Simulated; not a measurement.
# Scatterers in a linear Ag chain, part 5 of 6

Which defect blocks the current most, and in which spin?

DFT LDA, plane waves, PAW; relaxation of a chain's period (the session's first sound run).

So far, conductance of the junction (G₀): step 5 (transmission between the leads, 13 atoms, defect S placed at the side, bridge …) 0.437; step 8 (transmission, 12 atoms, defect one Ag replaced by Si) 0.815.

## (10) Relaxation of the scattering region, 14 atoms, spin collinear

This step: DFT LDA, plane waves, PAW; relaxation of a junction in a chain, ends held.

System of this step: linear Ag chain, CO set into the chain. The cell holds 14 atoms: 12 Ag, 1 C and 1 O. Cell: a = 7.500 Å, b = 7.500 Å, c = 33.235 Å, α = 90.0°, β = 90.0°, γ = 90.0°. Regions: held atoms, 7 atoms (7 Ag); free atoms, 7 atoms (5 Ag, 1 C and 1 O). Vacuum lies along a and b. The structure's axis is c.

7 atoms at the defect are free to relax, while 7 stay where the perfect chain has them, so that the ends still repeat as a lead.

input.yaml reads:

```yaml
crystal:
  lattice:
    - [7.5, 0.0, 0.0]
    - [0.0, 7.5, 0.0]
    - [0.0, 0.0, 33.2354161237]
  atoms:
    - { symbol: Ag, position: [0.5, 0.5, 0.0] }
    - { symbol: Ag, position: [0.5, 0.5, 0.076545895] }
    - { symbol: Ag, position: [0.5, 0.5, 0.15309179] }
    - { symbol: Ag, position: [0.5, 0.5, 0.229637685] }
    - { symbol: Ag, position: [0.5, 0.5, 0.30618358] }
    - { symbol: Ag, position: [0.5, 0.5, 0.382729476] }
    - { symbol: Ag, position: [0.5, 0.5, 0.459275371] }
    - { symbol: Ag, position: [0.5, 0.5, 0.617270524] }
    - { symbol: Ag, position: [0.5, 0.5, 0.69381642] }
    - { symbol: Ag, position: [0.5, 0.5, 0.770362315] }
    - { symbol: Ag, position: [0.5, 0.5, 0.84690821] }
    - { symbol: Ag, position: [0.5, 0.5, 0.923454105] }
    - { symbol: C, position: [0.5, 0.5, 0.522445935] }
    - { symbol: O, position: [0.5, 0.5, 0.561560836], spin: 0.3 }
magnetization:
  spin_polarized: true
kpoints:
  mp_grid: { grid: [1, 1, 2] }
scf:
  occupations: { method: fermi_dirac, width: 0.05 }
hamiltonian:
  xc: lda
relax:
  constraints: [{ sites: [0, 1, 2, 3, 9, 10, 11] }]
  f_tol: 0.03
  max_steps: 40
```

Run with:

```sh
$ dft run input.yaml --threads 4 --pin off --max-ram 8192MiB --backend cpu --events-out ev --progress --plain --runs-dir out
```

Numbers of over 12 decimals in the logs are rounded to 6 here.

The program printed:

```text
[...]
Crystal: 14 atoms, lattice volume = 1869.492 Å³
Basis set: ecut = 420 eV, 36583 PW (Γ)
Bands: 143, of which v1, the nominal top of the filled ones, is band 119 counted from 1 (118 counted from 0)
Symmetry: 8 space group operations
[...]
k-points: 2
[...]
Starting moments: Σ|m| = 0.3 μB on 1 of 14 sites
[...]
SCF iter   1: F=—  HF=-90269.606927 eV  |F-HF|=—  |Δ(HF+E_count)|=         —  Δρ=9.98e-3 (↑8.63e-3 ↓9.98e-3)  dr2=8.57e0  dr2_m=5.44e-2  M=0.001 μB ∫|m|=0.092 μB  β_m=0.30  ethr=3.10e-3  ⟨swp⟩=8.2  Hψ=2569  notcnv=0  defer=4
[...]
SCF iter   2: F=—  HF=-90269.176790 eV  |F-HF|=—  |Δ(HF+E_count)|=   4.30e-1  Δρ=1.15e-2 (↑1.15e-2 ↓8.37e-3)  dr2=6.88e1  dr2_m=8.20e-2  M=0.661 μB ∫|m|=0.667 μB  β_m=0.30  ethr=3.10e-3  ⟨swp⟩=3.0  Hψ=990  notcnv=0  defer=57
[...]
spin=Collinear: LDOS preconditioning applied to the charge; magnetization (m = ρ↑ − ρ↓) channel mixes plain (no charge-response kernel on spin).
SCF iter   3: F=—  HF=-90268.230682 eV  |F-HF|=—  |Δ(HF+E_count)|=   9.46e-1  Δρ=5.04e-3 (↑4.28e-3 ↓5.04e-3)  dr2=2.21e0  dr2_m=3.29e-2  M=0.007 μB ∫|m|=0.074 μB  β_m=0.30  ethr=3.10e-3  ⟨swp⟩=2.8  Hψ=910  notcnv=0  defer=24
[...]
SCF iter  17: F=-90267.778828 eV  HF=-90267.778828 eV  |F-HF|=5.67e-7  |Δ(HF+E_count)|=   2.40e-7  Δρ=3.41e-6 (↑3.41e-6 ↓2.01e-6)  dr2=6.92e-7  dr2_m=2.48e-8  M=0.180 μB ∫|m|=0.195 μB  ethr=1.75e-9  ⟨swp⟩=3.0  Hψ=1342  notcnv=0
SCF 1 converged in 17 iterations: F = -90267.778828 eV  dr2 = 6.92e-7
[...]
relax step   1: F+E_penalty+E_count = -90267.77882765 eV  Δ(F+E_penalty+E_count) = +0.000e0 eV  max|allowed force component| = 1.220e1 eV/Å  Δτ_max = 0.0000 Å  (17 SCF iters, dr2 threshold 2.25e-5 eV, accepted)
[...]
Starting moments: Σ|m| = 0.3 μB on 1 of 14 sites; this step starts from the density that it was given
[...]
SCF iter  13: F=-90268.848457 eV  HF=-90268.848462 eV  |F-HF|=4.54e-6  |Δ(HF+E_count)|=   3.64e-7  Δρ=3.92e-6 (↑2.81e-6 ↓3.92e-6)  dr2=5.05e-6  dr2_m=8.46e-8  M=0.000 μB ∫|m|=0.001 μB  ethr=5.43e-9  ⟨swp⟩=1.2  Hψ=1114  notcnv=0
[...]
SCF 2 converged in 13 iterations: F = -90268.848457 eV  dr2 = 5.05e-6
relax step   2: F+E_penalty+E_count = -90268.84845718 eV  Δ(F+E_penalty+E_count) = -1.070e0 eV  max|allowed force component| = 6.441e0 eV/Å  Δτ_max = 0.1263 Å  (13 SCF iters, dr2 threshold 1.00e-4 eV, accepted)
SCF iter   1: F=—  HF=-90269.244185 eV  |F-HF|=—  |Δ(HF+E_count)|=         —  Δρ=3.07e-3 (↑2.87e-3 ↓3.07e-3)  dr2=3.42e-1  dr2_m=8.83e-3  M=-0.000 μB ∫|m|=0.013 μB  β_m=0.30  ethr=1.94e-3  ⟨swp⟩=5.5  Hψ=1583  notcnv=0  defer=28
[...]
SCF iter   9: F=-90269.139333 eV  HF=-90269.139330 eV  |F-HF|=2.53e-6  |Δ(HF+E_count)|=   1.29e-5  Δρ=9.07e-6 (↑9.04e-6 ↓9.07e-6)  dr2=5.82e-6  dr2_m=1.12e-7  M=-0.000 μB ∫|m|=0.000 μB  ethr=1.26e-8  ⟨swp⟩=2.0  Hψ=1402  notcnv=0
[...]
SCF 3 converged in 9 iterations: F = -90269.139333 eV  dr2 = 5.82e-6
relax step   3: F+E_penalty+E_count = -90269.13933273 eV  Δ(F+E_penalty+E_count) = -2.909e-1 eV  max|allowed force component| = 4.564e0 eV/Å  Δτ_max = 0.1742 Å  (9 SCF iters, dr2 threshold 1.00e-4 eV, accepted)
[...]
relax step   4: F+E_penalty+E_count = -90269.25989777 eV  Δ(F+E_penalty+E_count) = -1.206e-1 eV  max|allowed force component| = 1.303e0 eV/Å  Δτ_max = 0.1368 Å  (9 SCF iters, dr2 threshold 1.00e-4 eV, accepted)
[...]
relax step   5: F+E_penalty+E_count = -90269.27811671 eV  Δ(F+E_penalty+E_count) = -1.822e-2 eV  max|allowed force component| = 1.889e-1 eV/Å  Δτ_max = 0.0301 Å  (6 SCF iters, dr2 threshold 1.00e-4 eV, accepted)
[...]
relax step   6: F+E_penalty+E_count = -90269.27848437 eV  Δ(F+E_penalty+E_count) = -3.677e-4 eV  max|allowed force component| = 3.939e-2 eV/Å  Δτ_max = 0.0145 Å  (7 SCF iters, dr2 threshold 2.23e-6 eV, accepted)
SCF iter   1: F=—  HF=-90269.279984 eV  |F-HF|=—  |Δ(HF+E_count)|=         —  Δρ=1.19e-4 (↑1.19e-4 ↓1.13e-4)  dr2=3.76e-4  dr2_m=6.32e-6  M=0.000 μB ∫|m|=0.000 μB  β_m=0.30  ethr=1.21e-6  ⟨swp⟩=3.0  Hψ=1496  notcnv=0  defer=48
[...]
SCF iter   9: F=-90269.278676 eV  HF=-90269.278676 eV  |F-HF|=7.28e-10  |Δ(HF+E_count)|=   2.24e-9  Δρ=2.53e-7 (↑2.40e-7 ↓2.53e-7)  dr2=3.57e-9  dr2_m=1.32e-10  M=0.000 μB ∫|m|=0.000 μB  ethr=1.22e-11  ⟨swp⟩=1.5  Hψ=1388  notcnv=0
[...]
SCF 7 converged in 9 iterations: F = -90269.278676 eV  dr2 = 3.57e-9
relax step   7: F+E_penalty+E_count = -90269.27867591 eV  Δ(F+E_penalty+E_count) = -1.915e-4 eV  max|allowed force component| = 1.654e-3 eV/Å  Δτ_max = 0.0071 Å  (9 SCF iters, accepted)
SCF converged after 9 iterations
Magnetization: 0.0000 μB (119.0000 up, 119.0000 down)
Absolute magnetization: 0.0000 μB (∫|ρ↑−ρ↓|, with the PAW one-centre terms)
[...]
Per-site moments (μB) at R_I (Å): [(-6.097315334133468e-8, 1.049414), (5.565404148797039e-8, 1.049414), (-7.205107698723596e-8, 1.049414), (4.376536416418191e-8, 1.035093), (-8.372543044607828e-8, 1.035093), (1.0274845424129257e-8, 1.024696), (-1.6189177724992437e-7, 0.810434), (1.2820628636210148e-7, 0.949093), (-4.970730622972013e-9, 1.024662), (1.1306159497866514e-7, 1.049379), (-5.622254221811381e-8, 1.049414), (7.352810506707022e-8, 1.049414), (-9.490201893237461e-7, 0.467671), (1.9263164196017996e-6, 0.467671)]
Free energy (F): -90269.278676 eV
[...]
Internal energy: -90269.265535 eV  (E = F + TS)
E sigma→0 (E₀):  -90269.272105 eV
Entropy (-TS):   -0.013141 eV (-0.939 meV/atom)
Fermi energy:    -2.695820 eV
[...]
--- Forces (eV/Å), atoms counted from 1 ---
  atom   1  Ag    -0.00000000     0.00000000    -0.11618110
  atom   2  Ag    -0.00000000     0.00000000     0.11873938
  atom   3  Ag    -0.00000000     0.00000000    -0.13874819
  atom   4  Ag     0.00000000     0.00000000    -0.05561207
  atom   5  Ag     0.00000000     0.00000000     0.00001149
  atom   6  Ag     0.00000000     0.00000000     0.00090394
  atom   7  Ag    -0.00000000     0.00000000    -0.00165446
  atom   8  Ag     0.00000000     0.00000000    -0.00095648
  atom   9  Ag    -0.00000000     0.00000000     0.00097713
  atom  10  Ag     0.00000000     0.00000000     0.21764435
  atom  11  Ag     0.00000000     0.00000000    -0.15271562
  atom  12  Ag     0.00000000     0.00000000     0.12596607
  atom  13  C     -0.00000000     0.00000000    -0.00002705
  atom  14  O     -0.00000000     0.00000000     0.00163561
  max |Σ_I F_I| component: 1.70e-5 eV/Å
--- Relaxed structure (7 steps of the walk, 7 accepted, 0 SCFs on fresh bases) ---
  F+E_penalty+E_count = -90269.27867591 eV   max|allowed force component| = 1.654e-3 eV/Å
  atoms:
    - { symbol: Ag, position: [0.5, 0.5, 0.0] }
    - { symbol: Ag, position: [0.5, 0.5, 0.076546] }
    - { symbol: Ag, position: [0.5, 0.5, 0.153092] }
    - { symbol: Ag, position: [0.5, 0.5, 0.229638] }
    - { symbol: Ag, position: [0.5, 0.5, 0.305139] }
    - { symbol: Ag, position: [0.5, 0.5, 0.381880] }
    - { symbol: Ag, position: [0.5, 0.5, 0.456623] }
    - { symbol: Ag, position: [0.5, 0.5, 0.619079] }
    - { symbol: Ag, position: [0.5, 0.5, 0.693819] }
    - { symbol: Ag, position: [0.5, 0.5, 0.770362] }
    - { symbol: Ag, position: [0.5, 0.5, 0.846908] }
    - { symbol: Ag, position: [0.5, 0.5, 0.923454] }
    - { symbol: C, position: [0.5, 0.5, 0.515738] }
    - { symbol: O, position: [0.5, 0.5, 0.549850] }
```

Elapsed: 2.1 min, on 4 threads of Arm Neoverse V2, shared host; peak memory 3.7 GiB; 7.9 min of CPU time.

Step by step:

```
step  energy less that of the first step (eV)  largest force component (eV/Å)
   1                                   0.0000                         12.1998
   2                                  -1.0696                          6.4414
   3                                  -1.3605                          4.5636
   4                                  -1.4811                          1.3025
   5                                  -1.4993                          0.1889
   6                                  -1.4997                          0.0394
   7                                  -1.4998                          0.0017
```

The run keeps the 8 symmetry operations that it works with, so distortions that break them were not tested.

The atoms that moved most (Å):

| atom | dx | dy | dz | length |
| --- | --- | --- | --- | --- |
| O14 | 0.000 | 0.000 | -0.389 | 0.389 |
| C13 | 0.000 | 0.000 | -0.223 | 0.223 |
| Ag7 | 0.000 | 0.000 | -0.088 | 0.088 |
| Ag8 | 0.000 | 0.000 | 0.060 | 0.060 |
| Ag5 | 0.000 | 0.000 | -0.035 | 0.035 |
| Ag6 | 0.000 | 0.000 | -0.028 | 0.028 |

Numbers from this step:

- energy at zero smearing: -90269.2721 eV

The largest force component on a free atom ends at 0.002 eV/Å, under the limit of 0.03. C ends nearest to O at 1.13 Å and Ag at 1.96 Å.

## (11) Transmission, 14 atoms, defect CO set into the chain

This step: DFT LDA, plane waves, PAW; transmission of a junction in a chain.

The transmission is computed for this geometry in the same way.

input.yaml reads:

```yaml
crystal:
  lattice:
    - [7.5, 0.0, 0.0]
    - [0.0, 7.5, 0.0]
    - [0.0, 0.0, 33.2354161237]
  atoms:
    - { symbol: Ag, position: [0.5, 0.5, 0.0] }
    - { symbol: Ag, position: [0.5, 0.5, 0.076545895] }
    - { symbol: Ag, position: [0.5, 0.5, 0.15309179] }
    - { symbol: Ag, position: [0.5, 0.5, 0.229637685] }
    - { symbol: Ag, position: [0.5, 0.5, 0.3051389656] }
    - { symbol: Ag, position: [0.5, 0.5, 0.3818804626] }
    - { symbol: Ag, position: [0.5, 0.5, 0.4566233719] }
    - { symbol: Ag, position: [0.5, 0.5, 0.6190786152] }
    - { symbol: Ag, position: [0.5, 0.5, 0.6938190211] }
    - { symbol: Ag, position: [0.5, 0.5, 0.770362315] }
    - { symbol: Ag, position: [0.5, 0.5, 0.84690821] }
    - { symbol: Ag, position: [0.5, 0.5, 0.923454105] }
    - { symbol: C, position: [0.5, 0.5, 0.5157376442] }
    - { symbol: O, position: [0.5, 0.5, 0.5498503071] }
kpoints:
  mp_grid: { grid: [1, 1, 4] }
scf:
  occupations: { method: fermi_dirac, width: 0.05 }
hamiltonian:
  xc: lda
output:
  transmission:
    e_range: [-2, 2]
    de: 0.035
    kmesh: [1, 1]
    reduced_basis: true
    leads: [[11, 0]]
  dos: { projected: true, e_range: [-4, 3] }
  write_potential: true
  write_density: true
  volumetric_format: npy
```

The program printed:

```text
[...]
Crystal: 14 atoms, lattice volume = 1869.492 Å³
Basis set: ecut = 420 eV, 36583 PW (Γ)
Bands: 143, of which v1, the nominal top of the filled ones, is band 119 counted from 1 (118 counted from 0)
Symmetry: 8 space group operations
[...]
k-points: 3 of 4 (time reversal used)
[...]
SCF iter   1: F=—  HF=-90269.767133 eV  |F-HF|=—  |Δ(HF+E_count)|=         —  Δρ=5.41e-3  dr2=2.05e0  ethr=1.77e-3  ⟨swp⟩=8.3  Hψ=1960  notcnv=0  defer=9
[...]
SCF iter  13: F=-90269.279113 eV  HF=-90269.279113 eV  |F-HF|=4.17e-8  |Δ(HF+E_count)|=   2.20e-8  Δρ=1.69e-6  dr2=7.05e-8  ethr=4.20e-11  ⟨swp⟩=12.0  Hψ=1802  notcnv=0
SCF 1 converged in 13 iterations: F = -90269.279113 eV  dr2 = 7.05e-8
[...]
transmission: 42 of 252 steps passed
transmission: 84 of 252 steps passed
[...]
transmission: 252 of 252 steps passed
SCF converged after 13 iterations
Free energy (F): -90269.279113 eV
[...]
Internal energy: -90269.266373 eV  (E = F + TS)
E sigma→0 (E₀):  -90269.272743 eV
Entropy (-TS):   -0.012739 eV (-0.910 meV/atom)
Fermi energy:    -2.695479 eV
[...]
--- Band table (eV) ---
  k-point 0: bands = [... 115 lower, -3.7265, -3.5571, -3.2644, -2.9394, -2.4463, -2.1982, -2.1982, -1.8679, ... 20 higher]
  k-point 1: bands = [... 115 lower, -3.7352, -3.5451, -3.2803, -2.9192, -2.4706, -2.1982, -2.1982, -1.8394, ... 20 higher]
  k-point 2: bands = [... 115 lower, -3.7438, -3.5328, -3.2959, -2.8986, -2.4950, -2.1982, -2.1982, -1.8107, ... 20 higher]
--- Transmission ---
  basis      : 497 plane waves across, 42 finite elements along
  points     : 1, standing for a mesh of 1 x 1
[...]
filled         : 2.4 meV under the level at which it is neutral
    channels       : 1.000000e0 a spin
[...]
junction   : crystal 0 to crystal 0, -0.57 to 30.12 Å
    transmission   : 2.532971e-2 a spin
[...]
conductance    : 3.4658e12 S/m² at 300 K (3.4637e12 on every other energy)
[...]
resistance     : 2.8127e-1 Ω µm² beyond half of each lead's own
```

Elapsed: 62 s, on 4 threads; peak memory 3 GiB; 3.9 min of CPU time.

Numbers from this step:

```yaml
energy_at_zero_smearing: -90269.2727 eV
transmission_at_the_energy_nearest_the_fermi_level_one_spin: 0.02533
step_of_the_lead_s_hamiltonian: 7 meV
conductance_of_the_junction: 0.02516 G₀
```

Transmission, one spin against energy, zero at the Fermi level:

```csv
energy (eV),"transmission, one spin"
-2.000,0.0124
-1.790,0.00390
-1.615,2.3e-5
-1.405,0
-1.195,0
-1.160,0.0344
-0.985,0.0293
-0.810,0.0289
-0.600,0.0244
-0.390,0.0242
-0.215,0.0261
-0.145,0.0264
-0.005,0.0253
0.205,0.0211
0.415,0.0176
0.590,0.0162
0.800,0.0158
1.010,0.0162
1.185,0.0167
1.395,0.0171
1.605,0.0173
1.815,0.0171
```

The open channels of the lead, one spin by energy, zero at the Fermi level:

energy (eV), open channels of the lead, one spin and a bar:
```
   -2.000       3.00 ##############################
   -1.895       3.00 ##############################
   -1.790       3.00 ##############################
   -1.685       3.00 ##############################
   -1.615       1.00 ##########
   -1.510       1.00 ##########
   -1.405       0.00 
   -1.300       0.00 
   -1.195       0.00 
   -1.090       1.00 ##########
   -0.985       1.00 ##########
   -0.915       1.00 ##########
   -0.810       1.00 ##########
   -0.705       1.00 ##########
   -0.600       1.00 ##########
   -0.495       1.00 ##########
   -0.390       1.00 ##########
   -0.285       1.00 ##########
   -0.215       1.00 ##########
   -0.110       1.00 ##########
   -0.005       1.00 ##########
    0.100       1.00 ##########
    0.205       1.00 ##########
    0.310       1.00 ##########
    0.415       1.00 ##########
    0.485       1.00 ##########
    0.590       1.00 ##########
    0.695       1.00 ##########
    0.800       1.00 ##########
    0.905       1.00 ##########
    1.010       1.00 ##########
    1.115       1.00 ##########
    1.185       1.00 ##########
    1.290       1.00 ##########
    1.395       1.00 ##########
    1.500       1.00 ##########
    1.605       1.00 ##########
    1.710       1.00 ##########
    1.815       1.00 ##########
    1.885       1.00 ##########
```

Projected DOS an atom over height of the atomic layer and energy from the Fermi level. Layers: Ag Ag Ag Ag Ag Ag Ag C O Ag Ag Ag Ag Ag (hydrogen named only where alone); broadened by a Gaussian of 0.15 eV, since few k-points sample the long cell.

Values in states/eV, 22 rows by 14 columns, each cell a mean:
```
 0.1  0.0  0.2  0.2  0.0  0.1  0.1  0.0  0.0  0.2  0.2  0.0  0.1  0.3
 0.1  0.2  0.0  0.2  0.1  0.0  0.1  0.0  0.0  0.2  0.1  0.1  0.2  0.0
 0.5  0.6  0.0  0.7  0.4  0.1  0.4  0.7  0.3  0.5  0.2  0.2  0.8  0.1
 0.2  0.3  0.0  0.3  0.2  0.1  0.6  5.0  1.9  0.3  0.1  0.1  0.3  0.1
 0.3  0.2  0.4  0.1  0.5  0.1  0.6  4.0  1.5  0.4  0.0  0.5  0.1  0.4
 0.4  0.3  0.6  0.1  0.7  0.0  0.3  0.4  0.1  0.5  0.0  0.7  0.2  0.5
 0.3  0.3  0.5  0.2  0.7  0.1  0.3  0.1  0.0  0.5  0.1  0.7  0.2  0.5
 0.5  0.5  0.4  0.5  0.6  0.2  0.3  0.1  0.0  0.6  0.2  0.6  0.5  0.4
 0.7  0.7  0.4  1.0  0.3  0.6  0.3  0.1  0.0  0.7  0.7  0.3  1.0  0.5
 0.9  0.9  1.2  0.9  0.3  1.1  0.3  0.1  0.0  0.7  1.5  0.5  0.8  1.1
 1.2  1.2  1.1  1.0  1.1  2.2  0.4  0.1  0.0  0.5  1.8  1.2  1.1  1.1
 1.1  1.1  1.0  1.0  1.0  1.3  0.2  0.0  0.0  0.2  0.7  0.9  1.1  1.1
 2.3  2.4  2.6  2.3  1.3  0.4  0.1  0.0  0.0  0.4  1.3  2.2  2.5  2.4
 2.4  2.3  2.7  3.5  2.7  0.9  0.1  0.0  0.0  1.0  3.0  3.4  2.7  2.4
 3.3  2.9  1.9  3.1  3.2  1.6  0.2  0.0  0.0  1.3  4.7  2.6  2.1  2.9
 6.0  7.6  6.4  6.4  5.0  4.7  0.3  0.0  0.0  1.6 10.0  4.3  7.4  7.2
 8.7  7.6  9.1  7.4  7.3 11.1  0.5  0.0  0.0  1.7  7.7  7.5  8.9  7.4
 4.7  4.4  4.5  4.9  6.4  8.1  0.6  0.1  0.0  2.6  2.3  5.9  4.5  4.5
 1.7  2.1  1.9  2.5  1.7  3.3  0.8  0.1  0.0  9.8  0.8  3.4  1.1  2.6
 2.1  2.1  2.6  1.1  2.0  2.0  0.9  0.1  0.0  8.7  0.5  3.0  2.1  1.9
 3.1  2.7  2.8  2.3  4.1  1.6  1.1  0.2  0.0  4.4  1.4  2.1  2.9  2.8
 2.4  2.4  2.3  3.3  3.7  1.1  1.2  0.3  0.1  6.4  4.2  2.5  2.5  2.2
```
Columns: height of the atomic layer (Å) from 0 to 30.7 (not evenly spaced); rows upwards: energy from the Fermi level (eV) from -3.98 to 1.47.

The conductance is 0.0252 G₀, with 1 channel a spin open in the lead. The lead's Hamiltonian steps by 7.0 meV, which the program lets pass, though it counts in the error estimate.

(Continued in part 6 of 6.)

[Logs are printed without paths, hosts, clocks, repeated set-up lines and the standing remarks that a program may print on its own settings, such as how far it seeks lower states.]

[Hosts, paths, dates, database ids (printed as entryN), source tags and the programs' standing remarks are cut or masked in the printed files.]
